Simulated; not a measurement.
# Simulated STM of Pb(111)-(√3×√3)R30°-O, hcp site, part 2 of 4

What would an STM show on Pb(111)-(√3×√3)R30°-O, hcp site at several biases?

Plane-wave DFT, PBE, built-in PAW (the session's first sound run).

So far, work function, upper face (eV): step 2 (relaxation) 4.45.

## Step 3: Band densities for the images

This step: plane-wave DFT, PBE, built-in PAW; Tersoff-Hamann images.

In the Tersoff-Hamann model the current follows the density of the states between the Fermi level and the bias, at the tip's place. That density is a faint tail, so the mesh is dense, empty bands are added and converged tightly, and narrow windows give the spectrum.

Contents of input.yaml:

```yaml
crystal:
  lattice:
    - [6.0624871134, 0.0, 0.0]
    - [3.0312435567, 5.2502678503, 0.0]
    - [0.0, 0.0, 26.3420433246]
  atoms:
    - { symbol: Pb, position: [-1.7e-09, 0.0, 0.3226780814] }
    - { symbol: Pb, position: [0.333333335, 0.3333333317, 0.3226780814] }
    - { symbol: Pb, position: [0.6666666667, 0.6666666683, 0.3226780814] }
    - { symbol: Pb, position: [0.0, 0.6666666667, 0.431169431] }
    - { symbol: Pb, position: [0.3333333333, 0.0, 0.431169431] }
    - { symbol: Pb, position: [0.6666666667, 0.3333333333, 0.431169431] }
    - { symbol: Pb, position: [0.0, 0.3333333333, 0.5406861079] }
    - { symbol: Pb, position: [0.3333333333, 0.6666666667, 0.5406861079] }
    - { symbol: Pb, position: [0.6666666667, 0.0, 0.5476731789] }
    - { symbol: Pb, position: [0.0061307073, 0.0, 0.6553449441] }
    - { symbol: Pb, position: [0.327202626, 0.3394640406, 0.6553449441] }
    - { symbol: Pb, position: [0.6666666667, 0.6605359594, 0.6553449441] }
    - { symbol: O, position: [0.6666666667, 1.0, 0.6946818493] }
kpoints:
  mp_grid: { grid: [12, 12, 1] }
hamiltonian:
  xc: pbe
scf:
  occupations: { method: fermi_dirac, width: 0.05 }
  convergence: { dr2_threshold: 1.0e-09 }
  n_extra_bands: 26
efield:
  axis: 3
  dipole_correction: true
  ramp_position: 0.97
  ramp_width: 0.06
output:
  band_densities:
    - { e_range: [-0.05, 0] }
    - { e_range: [-0.4, 0] }
    - { e_range: [-1.2, 0] }
    - { e_range: [0, 0.05] }
    - { e_range: [0, 0.4] }
    - { e_range: [0, 1.2] }
    - { e_range: [-2.0, -1.8] }
    - { e_range: [-1.8, -1.6] }
    - { e_range: [-1.6, -1.4] }
    - { e_range: [-1.4, -1.2] }
    - { e_range: [-1.2, -1.0] }
    - { e_range: [-1.0, -0.8] }
    - { e_range: [-0.8, -0.6] }
    - { e_range: [-0.6, -0.4] }
    - { e_range: [-0.4, -0.2] }
    - { e_range: [-0.2, 0.0] }
    - { e_range: [0.0, 0.2] }
    - { e_range: [0.2, 0.4] }
    - { e_range: [0.4, 0.6] }
    - { e_range: [0.6, 0.8] }
    - { e_range: [0.8, 1.0] }
    - { e_range: [1.0, 1.2] }
    - { e_range: [1.2, 1.4] }
    - { e_range: [1.4, 1.6] }
    - { e_range: [1.6, 1.8] }
    - { e_range: [1.8, 2.0] }
  band_residual_tolerance: 0.0001
  dos: { projected: true, e_range: [-5, 4] }
  write_potential: true
  write_density: true
  volumetric_format: npy
```

The run is started by

```bash
$ dft run input.yaml --threads 4 --pin off --max-ram 6144MiB --backend cpu --events-out ev --progress --plain --runs-dir out
```

Numbers of over 12 decimals in the logs are rounded to 6 here.

The log of the run:

```text
[...]
Crystal: 13 atoms, lattice volume = 838.459 Å³
Basis set: ecut = 420 eV, 16415 PW (Γ)
Bands: 113, of which v1, the nominal top of the filled ones, is band 87 counted from 1 (86 counted from 0)
Symmetry: 6 space group operations
[...]
k-points: 19 of 144 (time reversal used)
[...]
SCF iter   1: F=—  HF=-143442.084395 eV  |F-HF|=—  |Δ(HF+E_count)|=         —  Δρ=2.58e-3  dr2=2.45e0  ethr=1.77e-3  p=-0.073 e·Å  D=-1.58e-2 V/Å  ΔV_dip=0.42 eV  dr2_dipole=1.46e0  V_vac-E_F(+/−)=4.23/3.82 eV  ⟨swp⟩=7.0  Hψ=10137  notcnv=0  defer=109
[...]
SCF iter   9: F=-143442.016967 eV  HF=-143442.016967 eV  |F-HF|=1.75e-10  |Δ(HF+E_count)|=   1.40e-9  Δρ=1.57e-7  dr2=3.45e-10  ethr=1.00e-12  p=-0.125 e·Å  D=-2.70e-2 V/Å  ΔV_dip=0.71 eV  dr2_dipole=2.13e-11  V_vac-E_F(+/−)=4.45/3.74 eV  ⟨swp⟩=16.8  Hψ=12287  notcnv=0
SCF 1 converged in 9 iterations: F = -143442.016967 eV  dr2 = 3.45e-10
[...]
SCF converged after 9 iterations
Free energy (F): -143442.016967 eV
[...]
Internal energy: -143441.966762 eV  (E = F + TS)
E sigma→0 (E₀):  -143441.991864 eV
Entropy (-TS):   -0.050205 eV (-3.862 meV/atom)
Fermi energy:    2.547280 eV
Dipole field:    D = -0.026996 V/Å  (p = -0.125088 e·Å, saw-weighted, corrected)
Work function:   Φ+ = 4.4507 eV   Φ− = 3.7396 eV
[...]
--- Band table (eV; the first three rows and the last of 19) ---
  k-point 0: bands = [... 83 lower, 1.0403, 1.1973, 1.3850, 1.3850, 1.7736, 1.7736, 1.8943, 2.1222, ... 22 higher]
  k-point 1: bands = [... 83 lower, 1.0610, 1.1292, 1.2392, 1.5083, 1.7361, 2.0132, 2.2943, 2.5651, ... 22 higher]
  k-point 2: bands = [... 83 lower, 1.3382, 1.4610, 1.5094, 1.8025, 2.2369, 2.4804, 2.6723, 2.9856, ... 22 higher]
  k-point 18: bands = [... 83 lower, 1.4208, 1.7601, 2.2882, 2.2882, 2.3878, 2.9478, 2.9478, 3.2063, ... 22 higher]
--- Band densities, each state counted as filled ---
  window                                       electrons  max residual (eV)  cut levels
  e_range: [-0.05, 0]                           0.166667             2.5e-6           0
  e_range: [-0.4, 0]                            2.375000             2.5e-6           0
  e_range: [-1.2, 0]                            9.083333             2.5e-6           0
  e_range: [0, 0.05]                            0.250000             5.1e-6           0
  e_range: [0, 0.4]                             2.597222             3.8e-5           0
  e_range: [0, 1.2]                             9.486111             3.8e-5           0
  e_range: [-2, -1.8]                           1.569444             1.7e-6           0
  e_range: [-1.8, -1.6]                         1.652778             1.4e-6           0
  e_range: [-1.6, -1.4]                         1.236111             1.6e-6           0
  e_range: [-1.4, -1.2]                         0.763889             1.9e-6           0
  e_range: [-1.2, -1]                           1.791667             1.5e-6           0
  e_range: [-1, -0.8]                           1.333333             1.7e-6           0
  e_range: [-0.8, -0.6]                         1.944444             1.5e-6           0
  e_range: [-0.6, -0.4]                         1.638889             2.4e-6           0
  e_range: [-0.4, -0.2]                         1.305556             2.5e-6           0
  e_range: [-0.2, 0]                            1.069444             2.5e-6           0
  e_range: [0, 0.2]                             1.291667             3.1e-5           0
  e_range: [0.2, 0.4]                           1.305556             3.8e-5           0
  e_range: [0.4, 0.6]                           1.194444             3.8e-5           0
  e_range: [0.6, 0.8]                           1.486111             3.0e-5           0
  e_range: [0.8, 1]                             1.805556             3.3e-5           0
  e_range: [1, 1.2]                             2.402778             3.5e-5           0
  e_range: [1.2, 1.4]                           1.875000             3.0e-5           0
  e_range: [1.4, 1.6]                           1.333333             3.4e-5           0
  e_range: [1.6, 1.8]                           1.541667             3.5e-5           0
  e_range: [1.8, 2]                             1.611111             3.4e-5           0
```

Elapsed: 76 s, on 4 threads of Arm Neoverse V2, shared host; peak memory 3.2 GiB.

Reading the cycles: dr2 is the Hartree energy of the density residual (eV), the measure of convergence; HF is the Harris–Foulkes estimate of the energy, which meets the free energy F at convergence.

This step gave:

| Quantity | Value |
| --- | --- |
| energy at zero smearing | -143441.9919 eV |
| work function, upper face | 4.451 eV |
| work function, lower face | 3.740 eV |
| dipole along the normal | -0.1251 e·Å |
| decay constant at -0.05 V | 1.266 Å⁻¹ |
| decay constant at -0.4 V | 1.217 Å⁻¹ |
| decay constant at -1.2 V | 1.247 Å⁻¹ |
| decay constant at +0.05 V | 1.239 Å⁻¹ |
| decay constant at +0.4 V | 1.167 Å⁻¹ |
| decay constant at +1.2 V | 1.013 Å⁻¹ |
| step between the vacuum levels | 0.7111 eV |

Tip height over the top atom over a1 and a2. Constant current at the density 9.351e-07 e/Å^3, sample bias +0.05 V.

Ten even steps from '_' (2.90 Å) to '@' (3.06 Å):
```
++##%%@@@@%%##++--::__________....______..--++
++**%%@@@@@@%%**++--..__________________..::==
==**##%%@@@@@@##**==--..__________________..--
--++##%%@@@@@@%%##**==--::..______________..::
--==**##@@@@@@@@%%##**++--::::..__________..::
--==**##%%@@@@@@@@%%##**++==--::::..______..::
--==**##%%@@@@@@@@@@%%%%##**++==--::::....::::
==++**##%%@@@@@@@@@@@@@@%%%%##**++==----------
++**##%%%%@@@@@@@@@@@@@@@@@@%%%%##**++++====++
**####%%@@@@@@@@@@@@@@@@@@@@@@@@%%%%##********
##%%%%@@@@@@@@@@@@@@@@@@@@@@@@@@@@@@%%%%######
%%%%@@@@@@@@@@@@%%%%%%%%%%%%@@@@@@@@@@@@%%%%%%
@@@@@@@@@@@@@@%%%%####**######%%@@@@@@@@@@@@@@
@@@@@@@@@@@@%%%%##**++++++++**####%%@@@@@@@@@@
@@@@@@@@@@%%%%##**++====----==++**##%%@@@@@@@@
@@@@@@@@%%%%##**++==--::::::::--==++##%%@@@@@@
@@@@@@@@%%##**++==--::::........::--++**%%@@@@
@@@@@@@@%%##++==--::::..________..::--++##%%@@
@@@@@@@@%%**++==::::....__________..::==++##%%
%%@@@@@@%%##++--::..________________..::==**%%
%%@@@@@@%%##++--::..__________________::--++##
##%%@@@@@@##**==::..________..________..::==**
**%%@@@@@@%%##++--..__________....____..::--++
```
Columns: a1 from 0 to 0.978; rows upwards: a2 from 0 to 0.978.

Tip height over the top atom over a1 and a2. Constant current at the density 2.288e-08 e/Å^3, sample bias +0.05 V.

Ten even steps from '_' (4.42 Å) to '@' (4.54 Å):
```
**##%%%%@@%%%%**++==--....____________..::==++
++**%%%%@@@@%%##**++--::..____________..::--==
++**##%%@@@@@@%%##**==--::....________..::--==
==**##%%@@@@@@%%%%##++==--::::....__....::--==
==**##%%@@@@@@@@%%%%##**++==--::::......::--==
==**##%%%%@@@@@@@@%%%%##**++==----::::::----==
++**##%%%%@@@@@@@@@@@@%%##**++++====------====
++**##%%%%@@@@@@@@@@@@@@%%####**++++++====++++
**####%%@@@@@@@@@@@@@@@@@@%%%%####******++****
####%%%%@@@@@@@@@@@@@@@@@@@@%%%%%%############
%%%%%%%%@@@@@@@@@@@@@@@@@@@@@@@@%%%%%%%%%%%%%%
%%@@@@@@@@@@%%%%%%%%%%%%%%%%%%@@@@@@@@@@@@%%%%
@@@@@@@@@@%%%%%%%%########%%%%%%%%@@@@@@@@@@@@
@@@@@@@@%%%%%%####**********####%%%%@@@@@@@@@@
@@@@@@@@%%%%####**++++++++++++**##%%%%@@@@@@@@
@@@@@@@@%%%%##**++++==========++++**##%%@@@@@@
@@@@@@@@%%##**++++==------------==++**##%%@@@@
@@@@@@@@%%##**++==----::::::::::--==++**##%%@@
@@@@@@@@%%##**++==--::..........::--==++**##%%
%%@@@@@@%%##**++==--::....______..::--==++**%%
##%%@@@@%%%%**++==--::..__________..::--==++##
##%%%%@@%%%%##++==--::..____________..::--++**
**##%%@@@@%%##**++--::..____________....--==++
```
Columns: a1 from 0 to 0.978; rows upwards: a2 from 0 to 0.978.

Tip height over the top atom over a1 and a2. Constant current at the density 1.160e-08 e/Å^3, sample bias -0.05 V.

Ten even steps from '0' (4.40 Å) to '9' (4.60 Å):
```
12456665432100111000001
12456666532100001100001
13456776643210000000001
23467787754210000001112
34567888865320000001122
34567899986531000011223
44578999987642100012233
45677899998754211122334
55667899999865432233445
66667788999876544445556
76666677888876655556667
77766556677777666667788
88765544556666666678889
99875433334455566778999
99876432222334455678999
99986532101122344567899
99987532000011223456789
89987642100001112234678
78887643100000011123456
56777653210000000111235
45667654211000000000123
24566654321000110000002
13456665421100111000001
```
Columns: a1 from 0 to 0.978; rows upwards: a2 from 0 to 0.978.

Tip height over the top atom over a1 and a2. Constant current at the density 9.342e-06 e/Å^3, sample bias -0.4 V.

Ten even steps from '_' (2.81 Å) to '@' (3.29 Å):
```
----::::....::::--==++##%%@@@@@@@@@@%%##**++==
==--::::......::::--++**##%%@@@@@@@@%%%%##++==
==--::::........::--==++**##%%@@@@@@%%%%##**++
==--::............::--==++**##%%%%%%%%####**++
==--::....______....::--==++**##########**++==
==--::....________....::--==++++********++++==
--::::....__________....::--====++++++++++====
--::::....____________..::::----==========----
::::::....____________....::::--------------::
::::::......____________....::::::::::::::::::
................______........::::::::........
........::::..................................
____....::::::::::::::::................______
______....::::::----::::::::::::......________
______....::::----------------::::......______
________..::----======++======----::....______
________..::----==++++****++++====--::::..____
________..::::--==++****####****++==--::::..__
....__....::::--++****##%%%%####**++==--::::..
::..........::--==**##%%%%%%%%%%####**++----::
::::........::--==++##%%%%@@@@@@%%%%##**==----
--::::......::--==++**##%%@@@@@@@@%%%%**++==--
----::::....::::--==**##%%@@@@@@@@@@%%##**++==
```
Columns: a1 from 0 to 0.978; rows upwards: a2 from 0 to 0.978.

Density over a1 and a2. Constant height 4.5 Å over the top atom, sample bias -0.05 V.

Ten even steps from '_' (0.90 × 1e-8 e/Å³) to '@' (1.51 × 1e-8 e/Å³):
```
..::--==++++++==--::....______________________
..::--==++****++==--::..______________________
..::--==********++==::..____________________..
::--==++**######**++--::..________________....
::--==++##%%%%%%##**==--..____________......::
----++**##%%@@@@%%##**==::..__________....::::
--==++**##%%@@@@@@%%##++--::..______....::::--
====++**##%%@@@@@@@@%%**++--::........::::----
==++++**##%%%%@@@@@@%%##**==--::::::::----====
++++++++**####%%@@@@%%%%##++==--------====++++
****++++++****####%%%%####**++++====++++******
####**++++++++++****####******++++++****######
%%%%##**++========++++++++++++++****####%%%%%%
@@%%##**++==--::------======++++++**##%%%%@@@@
@@@@%%##++==::::....::::----====++++**##%%@@@@
@@@@@@##**==--....__......::::--====++##%%@@@@
@@@@@@%%**++--..________......::::--==++##%%@@
%%%%%%%%##++--::..__________......::--==++**##
**##%%####++==::..______________......::--++**
++**####**++==--....________________....::--==
--==++****++==--::..____________________....--
::--==++**++++==::....______________________..
..::--++++++++==--::..______________________..
```
Columns: a1 from 0 to 0.978; rows upwards: a2 from 0 to 0.978.

Local density of states 4 A over the top atom against energy, zero at the Fermi level; values in e/(Å³ eV):

```
energy (eV)  mean over the cell  over O (atom 13)  over Pb (atom 10)
      -1.90              2.7e-7            8.7e-7             2.2e-7
      -1.70              3.0e-7            7.5e-7             2.8e-7
      -1.50              3.0e-7            5.3e-7             2.8e-7
      -1.30              9.3e-7            3.2e-7             9.3e-7
      -1.10              2.1e-6            2.7e-6             2.0e-6
      -0.90              1.8e-6            2.0e-6             1.7e-6
      -0.70              4.5e-6            5.9e-6             4.2e-6
      -0.50              2.6e-6            3.1e-6             2.6e-6
      -0.30              2.1e-6            3.8e-6             2.1e-6
      -0.10              2.0e-6            3.8e-6             1.9e-6
      -0.03              8.3e-7            7.6e-7             6.8e-7
       0.03              1.6e-6            1.3e-6             1.6e-6
       0.10              3.3e-6            3.9e-6             3.3e-6
       0.30              2.7e-6            4.5e-6             2.6e-6
       0.50              2.4e-6            4.0e-6             2.5e-6
       0.70              3.5e-6            1.7e-6             3.7e-6
       0.90              1.1e-5            3.5e-6             1.2e-5
       1.10              4.6e-5            2.3e-5             4.7e-5
       1.30              2.0e-5            1.3e-5             2.1e-5
       1.50              9.5e-6            9.1e-6             1.0e-5
       1.70              1.2e-5            1.2e-5             1.3e-5
       1.90              1.7e-5            2.0e-5             1.8e-5
```

States from -1.2 to 0 eV. Table of planar mean of the window's density by height over the top atom:

```
height over the top atom (Å)  planar mean of the window's density (e/Å³)
                        1.50                                     0.00146
                        1.75                                      7.9e-4
                        2.00                                      4.3e-4
                        2.25                                      2.3e-4
                        2.50                                      1.2e-4
                        2.75                                      6.7e-5
                        3.00                                      3.6e-5
                        3.25                                      2.0e-5
                        3.50                                      1.0e-5
                        3.75                                      5.6e-6
                        4.00                                      3.0e-6
                        4.25                                      1.6e-6
                        4.50                                      8.7e-7
                        4.75                                      4.6e-7
                        5.00                                      2.5e-7
                        5.25                                      1.3e-7
                        5.50                                      7.1e-8
                        5.75                                      3.8e-8
                        6.00                                      2.0e-8
                        6.25                                      1.1e-8
                        6.50                                      5.7e-9
                        6.75                                      2.9e-9
```

Projected DOS per atom over height of the atomic layer and energy from the Fermi level. Layers: Pb3 Pb3 Pb3 Pb3 O from below.

Ten even steps from '_' (0.00 states/eV) to '@' (3.96 states/eV), each cell a mean:
```
........__
........__
::....::__
..::....__
........__
........__
::......__
::......__
..__....__
..__....__
..__....__
......::::
..........
......____
..::..__..
..::..__..
__..____::
____....@@
______::**
__________
__________
__________
```
Columns: height of the atomic layer (Å) from 8.5 to 18.3 (not evenly spaced); rows upwards: energy from the Fermi level (eV) from -4.97 to 3.92.

Band density in the ca plane at fractional y = 0.000, with atoms of Pb and O within 0.2 Å of it.

Values in units of 1e-2 Å⁻³, 9 rows by 16 columns, each cell a mean:
```
0.0 0.0 0.0 0.0 0.0 0.0 0.1 0.1 0.0 0.0 0.0 0.0 0.0 0.0 0.0 0.0
0.0 0.0 0.0 0.0 0.0 0.0 0.0 0.1 0.1 0.0 0.0 0.0 0.0 0.0 0.0 0.0
0.0 0.0 0.0 0.0 0.0 0.0 0.0 0.0 1.0 0.1 0.0 0.0 0.0 0.0 0.0 0.0
0.0 0.0 0.0 0.0 0.0 0.0 0.0 0.0 0.8 0.1 0.0 0.0 0.0 0.0 0.0 0.0
0.0 0.0 0.0 0.0 0.1 0.0 0.0 0.0 0.0 0.0 0.0 0.0 0.0 0.0 0.0 0.0
0.0 0.0 0.0 0.0 0.0 0.0 0.0 0.1 0.0 0.0 0.0 0.0 0.0 0.0 0.0 0.0
0.0 0.0 0.0 0.0 0.0 0.0 0.0 0.1 0.0 0.0 0.0 0.0 0.0 0.0 0.0 0.0
0.1 0.0 0.0 0.0 0.0 0.0 0.0 0.0 0.0 0.0 0.0 0.0 0.0 0.0 0.0 0.0
0.1 0.0 0.0 0.0 0.0 0.0 0.1 0.0 0.0 0.0 0.0 0.0 0.0 0.0 0.0 0.0
```
Columns run along c (16.0 Å, from fractional 0.37 to 0.98 of the cell), rows up along a (6.1 Å). Atoms in or near the plane, at fractional coordinates: Pb at (0.43, 0.33), Pb at (0.55, 0.67), Pb at (0.66, 0.01), O at (0.69, 0.67).

(Part 2 of 4 ends here.)

[Logs are printed without paths, hosts, clocks, repeated set-up lines and the standing remarks that a program may print on its own settings, such as how far it seeks lower states.]

[Hosts, paths, dates, database ids (printed as entryN), source tags and the programs' standing remarks are cut or masked in the printed files.]
